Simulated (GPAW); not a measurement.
# A Zn chain with a Cl atom on top of one atom: converging a transmission

Aim: the cheapest settings that leave the conductance of a Zn chain with a Cl atom on top of one atom unchanged.

Main program and level: GPAW 26.7.0; GPAW LCAO, PAW setups; Landauer transmission from Green's functions with principal layers (ASE), zero bias.

### Step 1. The structure

The cell holds 14 atoms: 13 Zn and 1 Cl. Its edges and angles: a = 9.000 Å, b = 9.000 Å, c = 33.800 Å, α = 90.0°, β = 90.0°, γ = 90.0°. Regions: left lead, 6 atoms (6 Zn); channel, 2 atoms (1 Zn and 1 Cl); right lead, 6 atoms (6 Zn). Vacuum lies along a and b. The structure is stacked along c, and the current runs across the ab planes.

### Step 2. Base settings

All settings start at ordinary values; they are then varied in turn, with meshes following the cell where its length changes.

run.py

```python
import json
import numpy as np
from ase import Atoms
from ase.transport.calculators import TransportCalculator
from gpaw import GPAW, FermiDirac
from gpaw.lcao.tools import get_lcao_hamiltonian
from scipy.linalg import eigh

# The junction with lead layers at both ends, along the third cell vector
device = Atoms(
    ['Zn', 'Zn', 'Zn', 'Zn', 'Zn', 'Zn', 'Zn', 'Cl', 'Zn', 'Zn', 'Zn', 'Zn', 'Zn', 'Zn'],
    positions=[
        [4.50000, 4.50000, 1.30000],
        [4.50000, 4.50000, 3.90000],
        [4.50000, 4.50000, 6.50000],
        [4.50000, 4.50000, 9.10000],
        [4.50000, 4.50000, 11.70000],
        [4.50000, 4.50000, 14.30000],
        [4.50000, 4.50000, 16.90000],
        [6.53410, 4.50000, 16.90000],
        [4.50000, 4.50000, 19.50000],
        [4.50000, 4.50000, 22.10000],
        [4.50000, 4.50000, 24.70000],
        [4.50000, 4.50000, 27.30000],
        [4.50000, 4.50000, 29.90000],
        [4.50000, 4.50000, 32.50000]],
    cell=[[9.0, 0.0, 0.0], [0.0, 9.0, 0.0], [0.0, 0.0, 33.8]],
    pbc=True)

# One principal layer of the lead: the first 4 atoms of the device
lead = Atoms(
    ['Zn', 'Zn', 'Zn', 'Zn'],
    positions=[
        [4.50000, 4.50000, 1.30000],
        [4.50000, 4.50000, 3.90000],
        [4.50000, 4.50000, 6.50000],
        [4.50000, 4.50000, 9.10000]],
    cell=[[9.0, 0.0, 0.0], [0.0, 9.0, 0.0], [0.0, 0.0, 10.4]],
    pbc=True)

settings = dict(mode='lcao', basis='dzp', xc='PBE', h=0.2,
                occupations=FermiDirac(0.1), maxiter=250,
                mixer=dict(beta=0.1, nmaxold=8, weight=100.0),
                convergence=dict(density=0.0001))
energies = np.arange(-2, 2 + 1e-9, 0.05)
eta = 0.0001
n1, n2 = 1, 1
# k and -k transmit alike, so half of the mesh across the current serves
mesh = [(i, j) for i in range(n1) for j in range(n2) if (i, j) <= (-i % n1, -j % n2)]
weights = np.array([1 if (i, j) == (-i % n1, -j % n2) else 2 for i, j in mesh]) / (n1 * n2)

# [... helper functions left out ...]
fermi_lead = ground_state(lead, (1, 1, 11), 'lead.txt')
fermi_device = ground_state(device, (1, 1, 3), 'device.txt')
# [... loop over the mesh left out, but for ...]
        # Shift the lead onto the potential of the device's first layer
        shift = ((H[:, 0, 0] - H0[:, 0, 0]) / S0[0, 0]).real.mean()
# [...]
kT = 8.617333e-5 * 77
bias = [0.1, 0.2, 0.5, 1.0, 1.5, 2.0]
# [... integrals and printing left out ...]
```

On the command line:

```console
$ OMP_NUM_THREADS=1 OPENBLAS_NUM_THREADS=2 python run.py
```

Output:

```text
basis functions: device 286, principal layer 84
Fermi level: lead -1.7964 eV, device -1.9845 eV; lead shifted by -0.0200 eV
largest coupling past the next layer 2.45e-07 eV, largest misfit of the first layer 0.047 eV
  E-E_F (eV)   T (one spin)  [channel counts left out]
    -2.000    8.9990e-02
    -1.950    9.8488e-02
    -1.900    1.0866e-01
    -1.850    1.2066e-01
    -1.800    1.3466e-01
    -1.750    1.5083e-01
    -1.700    1.6931e-01
    -1.650    1.9026e-01
    -1.600    2.1381e-01
    -1.550    2.4003e-01
    -1.500    2.6896e-01
    -1.450    3.0060e-01
    -1.400    3.3485e-01
    -1.350    3.7155e-01
    -1.300    4.1048e-01
    -1.250    4.5132e-01
[...]
1.650    1.4160e+00
     1.700    1.4570e+00
     1.750    1.4968e+00
     1.800    1.5352e+00
     1.850    1.5722e+00
     1.900    1.6075e+00
     1.950    1.6413e+00
     2.000    1.6736e+00
conductance at 77 K: 0.75979 G0 a cell; thermopower 6.388 uV/K
current from the zero-bias T(E) at 0.1 V: 5.7802 uA
current from the zero-bias T(E) at 0.2 V: 10.844 uA
current from the zero-bias T(E) at 0.5 V: 22.193 uA
current from the zero-bias T(E) at 1.0 V: 41.459 uA
current from the zero-bias T(E) at 1.5 V: 60.135 uA
current from the zero-bias T(E) at 2.0 V: 89.3 uA
```

Wall time 45 s (2 threads of Intel Xeon 6975P-C (Granite Rapids), shared host); peak memory 1.2 GiB.

Numbers from this step:

| Property | Result |
| --- | --- |
| conductance | 0.7598 G₀ |
| thermopower | 6.388 μV/K |
| largest coupling past the next principal layer | 2.45e-7 eV |
| largest misfit of the first principal layer | 0.04703 eV |
| shift that aligns the lead | -0.02002 eV |
| basis functions of the junction | 286 |
| basis functions of a principal layer | 84 |
| transmission at the Fermi level (one spin) | 0.7674 |

One spin. Transmission, zone mean against energy, zero at the Fermi level:

```
energy (eV)  transmission, zone mean
      -2.00                   0.0900
      -1.85                    0.121
      -1.70                    0.169
      -1.60                    0.214
      -1.45                    0.301
      -1.30                    0.410
      -1.15                    0.537
      -1.05                    0.625
      -0.90                    0.751
      -0.75                    0.859
      -0.60                    0.940
      -0.50                    0.975
      -0.35                    0.999
      -0.20                    0.976
      -0.05                    0.859
       0.00                    0.767
       0.05                    0.609
       0.20                   6.2e-4
       0.35                  0.00169
       0.50                  0.00499
       0.60                   0.0102
       0.75                    0.411
       0.90                    0.816
       1.05                    0.962
       1.15                     1.03
       1.30                     1.14
       1.45                     1.25
       1.60                     1.37
       1.70                     1.46
       1.85                     1.57
       2.00                     1.67
```

Not self-consistent under bias; the bias window is split evenly. The current through one cell, from the zero-bias transmission by bias:

```
bias (V)  current through one cell, from the zero-bias transmission (μA)
   0.100                                                            5.78
   0.200                                                            10.8
   0.500                                                            22.2
   1.000                                                            41.5
   1.500                                                            60.1
   2.000                                                            89.3
```

Couplings past the next layer reach 2.4e-7 eV, small enough to drop; the matrix elements of the cell's first layer differ from the bulk lead's by up to 0.047 eV. That layer keeps its own values in the calculation, and only beyond it is the lead taken as perfect. The Fermi levels of lead and junction count from different zeros of potential, one for each periodic cell; with both set to zero, the small remaining shift is what aligns them. By hand: G = 0.7598 × 77.48 μS = 58.9 μS, a resistance of 17.0 kΩ; at 0.1 V a linear junction would pass 5.89 μA, and the integral over the bias window gives 5.78 μA. Mott's formula, S = -(π²/3)(k_B²T/e) d ln T/dE, has the prefactor 1.88 μV/K·eV at 77 K; T = 0.8591 at -0.05 eV and 0.6093 at 0.05 eV give a slope of -3.44 per eV and S = 6.46 μV/K, beside 6.39 μV/K from the thermal integral, which interpolates the same grid.

### Step 3. Varying the lead periods between scatterer and principal layer, 10 atoms: buffer = 0

Lead periods next to the scatterer let its potential die away before the semi-infinite lead is joined.

System of this step: Zn chain with a Cl atom on top of one atom. The cell holds 10 atoms: 9 Zn and 1 Cl. Cell: a = 9.000 Å, b = 9.000 Å, c = 23.400 Å, α = 90.0°, β = 90.0°, γ = 90.0°. Regions: left lead, 4 atoms (4 Zn); channel, 2 atoms (1 Zn and 1 Cl); right lead, 4 atoms (4 Zn). Vacuum lies along a and b. The structure is stacked along c, and the current runs across the ab planes.

Edit run.py of step 2 so:

```diff
@@ -10,3 +10,3 @@
 device = Atoms(
-    ['Zn', 'Zn', 'Zn', 'Zn', 'Zn', 'Zn', 'Zn', 'Cl', 'Zn', 'Zn', 'Zn', 'Zn', 'Zn', 'Zn'],
+    ['Zn', 'Zn', 'Zn', 'Zn', 'Zn', 'Cl', 'Zn', 'Zn', 'Zn', 'Zn'],
     positions=[
@@ -17,12 +17,8 @@
         [4.50000, 4.50000, 11.70000],
+        [6.53410, 4.50000, 11.70000],
         [4.50000, 4.50000, 14.30000],
         [4.50000, 4.50000, 16.90000],
-        [6.53410, 4.50000, 16.90000],
         [4.50000, 4.50000, 19.50000],
-        [4.50000, 4.50000, 22.10000],
-        [4.50000, 4.50000, 24.70000],
-        [4.50000, 4.50000, 27.30000],
-        [4.50000, 4.50000, 29.90000],
-        [4.50000, 4.50000, 32.50000]],
-    cell=[[9.0, 0.0, 0.0], [0.0, 9.0, 0.0], [0.0, 0.0, 33.8]],
+        [4.50000, 4.50000, 22.10000]],
+    cell=[[9.0, 0.0, 0.0], [0.0, 9.0, 0.0], [0.0, 0.0, 23.4]],
     pbc=True)
```

Output:

```text
basis functions: device 202, principal layer 84
Fermi level: lead -1.7964 eV, device -2.0431 eV; lead shifted by -0.0718 eV
largest coupling past the next layer 2.45e-07 eV, largest misfit of the first layer 0.572 eV
  E-E_F (eV)   T (one spin)  [channel counts left out]
    -2.000    9.9826e-02
    -1.950    1.1005e-01
    -1.900    1.2213e-01
    -1.850    1.3625e-01
    -1.800    1.5257e-01
    -1.750    1.7126e-01
    -1.700    1.9247e-01
    -1.650    2.1632e-01
    -1.600    2.4290e-01
    -1.550    2.7223e-01
    -1.500    3.0429e-01
    -1.450    3.3896e-01
    -1.400    3.7606e-01
    -1.350    4.1532e-01
    -1.300    4.5639e-01
    -1.250    4.9884e-01
[...]
1.650    1.4667e+00
     1.700    1.5073e+00
     1.750    1.5459e+00
     1.800    1.5824e+00
     1.850    1.6168e+00
     1.900    1.6490e+00
     1.950    1.6793e+00
     2.000    1.7079e+00
conductance at 77 K: 0.57499 G0 a cell; thermopower 18.06 uV/K
current from the zero-bias T(E) at 0.1 V: 4.1785 uA
current from the zero-bias T(E) at 0.2 V: 7.4814 uA
current from the zero-bias T(E) at 0.5 V: 18.288 uA
current from the zero-bias T(E) at 1.0 V: 37.582 uA
current from the zero-bias T(E) at 1.5 V: 58.525 uA
current from the zero-bias T(E) at 2.0 V: 89.864 uA
```

It took 32 s on 2 threads; peak memory 0.9 GiB.

This step gave:

```yaml
conductance: 0.5750 G₀
largest_misfit_of_the_first_principal_layer: 0.5722 eV
shift_that_aligns_the_lead: -0.07180 eV
basis_functions_of_the_junction: 202
transmission_at_the_fermi_level_one_spin: 0.5992
```

One spin. Table of transmission, zone mean by energy, zero at the Fermi level:

```
energy (eV)  transmission, zone mean
      -2.00                   0.0998
      -1.90                    0.122
      -1.80                    0.153
      -1.70                    0.192
      -1.55                    0.272
      -1.45                    0.339
      -1.35                    0.415
      -1.25                    0.499
      -1.15                    0.586
      -1.05                    0.672
      -0.90                    0.792
      -0.80                    0.859
      -0.70                    0.915
      -0.60                    0.958
      -0.50                    0.986
      -0.40                    0.999
      -0.25                    0.978
      -0.15                    0.917
      -0.05                    0.764
       0.00                    0.599
       0.05                    0.276
       0.15                   3.1e-4
       0.25                   8.1e-4
       0.40                  0.00317
       0.50                  0.00742
       0.60                   0.0163
       0.70                    0.402
       0.80                    0.720
       0.90                    0.860
       1.05                    0.987
       1.15                     1.06
       1.25                     1.13
       1.35                     1.21
       1.45                     1.29
       1.55                     1.38
       1.70                     1.51
       1.80                     1.58
       1.90                     1.65
       2.00                     1.71
```

Not self-consistent under bias; the bias window is split evenly. Current through one cell, from the zero-bias transmission against bias:

```
bias (V)  current through one cell, from the zero-bias transmission (μA)
   0.100                                                            4.18
   0.200                                                            7.48
   0.500                                                            18.3
   1.000                                                            37.6
   1.500                                                            58.5
   2.000                                                            89.9
```

The conductance, 0.575 G₀, lies 24 % below that of the base run. Couplings past the next layer reach 2.4e-7 eV, small enough to drop; the matrix elements of the cell's first layer differ from the bulk lead's by up to 0.57 eV. That layer keeps its own values in the calculation, and only beyond it is the lead taken as perfect.

### Step 4. Varying the lead periods between scatterer and principal layer, 12 atoms: buffer = 1

System of this step: Zn chain with a Cl atom on top of one atom. The cell holds 12 atoms: 11 Zn and 1 Cl. Cell: a = 9.000 Å, b = 9.000 Å, c = 28.600 Å, α = 90.0°, β = 90.0°, γ = 90.0°. Regions: left lead, 5 atoms (5 Zn); channel, 2 atoms (1 Zn and 1 Cl); right lead, 5 atoms (5 Zn). Vacuum lies along a and b. The structure is stacked along c, and the current runs across the ab planes.

Edit run.py of step 3 so:

```diff
@@ -10,3 +10,3 @@
 device = Atoms(
-    ['Zn', 'Zn', 'Zn', 'Zn', 'Zn', 'Cl', 'Zn', 'Zn', 'Zn', 'Zn'],
+    ['Zn', 'Zn', 'Zn', 'Zn', 'Zn', 'Zn', 'Cl', 'Zn', 'Zn', 'Zn', 'Zn', 'Zn'],
     positions=[
@@ -17,8 +17,10 @@
         [4.50000, 4.50000, 11.70000],
-        [6.53410, 4.50000, 11.70000],
         [4.50000, 4.50000, 14.30000],
+        [6.53410, 4.50000, 14.30000],
         [4.50000, 4.50000, 16.90000],
         [4.50000, 4.50000, 19.50000],
-        [4.50000, 4.50000, 22.10000]],
-    cell=[[9.0, 0.0, 0.0], [0.0, 9.0, 0.0], [0.0, 0.0, 23.4]],
+        [4.50000, 4.50000, 22.10000],
+        [4.50000, 4.50000, 24.70000],
+        [4.50000, 4.50000, 27.30000]],
+    cell=[[9.0, 0.0, 0.0], [0.0, 9.0, 0.0], [0.0, 0.0, 28.6]],
     pbc=True)
```

Output:

```text
basis functions: device 244, principal layer 84
Fermi level: lead -1.7964 eV, device -2.0147 eV; lead shifted by -0.0342 eV
largest coupling past the next layer 2.45e-07 eV, largest misfit of the first layer 0.200 eV
  E-E_F (eV)   T (one spin)  [channel counts left out]
    -2.000    9.2065e-02
    -1.950    1.0092e-01
    -1.900    1.1150e-01
    -1.850    1.2395e-01
    -1.800    1.3845e-01
    -1.750    1.5516e-01
    -1.700    1.7425e-01
    -1.650    1.9585e-01
    -1.600    2.2009e-01
    -1.550    2.4703e-01
    -1.500    2.7670e-01
    -1.450    3.0907e-01
    -1.400    3.4403e-01
    -1.350    3.8140e-01
    -1.300    4.2090e-01
    -1.250    4.6219e-01
[...]
1.650    1.4143e+00
     1.700    1.4547e+00
     1.750    1.4951e+00
     1.800    1.5353e+00
     1.850    1.5749e+00
     1.900    1.6134e+00
     1.950    1.6507e+00
     2.000    1.6862e+00
conductance at 77 K: 0.72111 G0 a cell; thermopower 8.107 uV/K
current from the zero-bias T(E) at 0.1 V: 5.4475 uA
current from the zero-bias T(E) at 0.2 V: 9.9806 uA
current from the zero-bias T(E) at 0.5 V: 21.197 uA
current from the zero-bias T(E) at 1.0 V: 40.476 uA
current from the zero-bias T(E) at 1.5 V: 59.79 uA
current from the zero-bias T(E) at 2.0 V: 89.453 uA
```

It took 42 s on 2 threads; peak memory 1 GiB.

Numbers from this step:

```yaml
conductance: 0.7211 G₀
largest_misfit_of_the_first_principal_layer: 0.1998 eV
shift_that_aligns_the_lead: -0.03419 eV
basis_functions_of_the_junction: 244
transmission_at_the_fermi_level_one_spin: 0.7311
```

One spin. The transmission, zone mean by energy, zero at the Fermi level:

```
energy (eV)  transmission, zone mean
     -2.000                   0.0921
     -1.800                    0.138
     -1.600                    0.220
     -1.400                    0.344
     -1.200                    0.505
     -1.000                    0.679
     -0.800                    0.834
     -0.600                    0.944
     -0.400                    0.996
     -0.350                    0.999
     -0.200                    0.972
      0.000                    0.731
      0.200                   0.0168
      0.400                  0.00262
      0.600                   0.0115
      0.800                    0.641
      1.000                    0.926
      1.200                     1.08
      1.400                     1.22
      1.600                     1.37
      1.800                     1.54
      2.000                     1.69
```

Not self-consistent under bias; the bias window is split evenly. Table of current through one cell, from the zero-bias transmission by bias:

```
bias (V)  current through one cell, from the zero-bias transmission (μA)
   0.100                                                            5.45
   0.200                                                            9.98
   0.500                                                            21.2
   1.000                                                            40.5
   1.500                                                            59.8
   2.000                                                            89.5
```

The conductance, 0.721 G₀, lies 5.1 % below that of the base run. Couplings past the next layer reach 2.4e-7 eV, small enough to drop; the matrix elements of the cell's first layer differ from the bulk lead's by up to 0.20 eV. That layer keeps its own values in the calculation, and only beyond it is the lead taken as perfect.

(Continued in part 2 of 5.)

[Logs are printed without paths, hosts, clocks, repeated set-up lines and the standing remarks that a program may print on its own settings, such as how far it seeks lower states.]

[Hosts, paths, dates, database ids (printed as entryN), source tags and the programs' standing remarks are cut or masked in the printed files.]
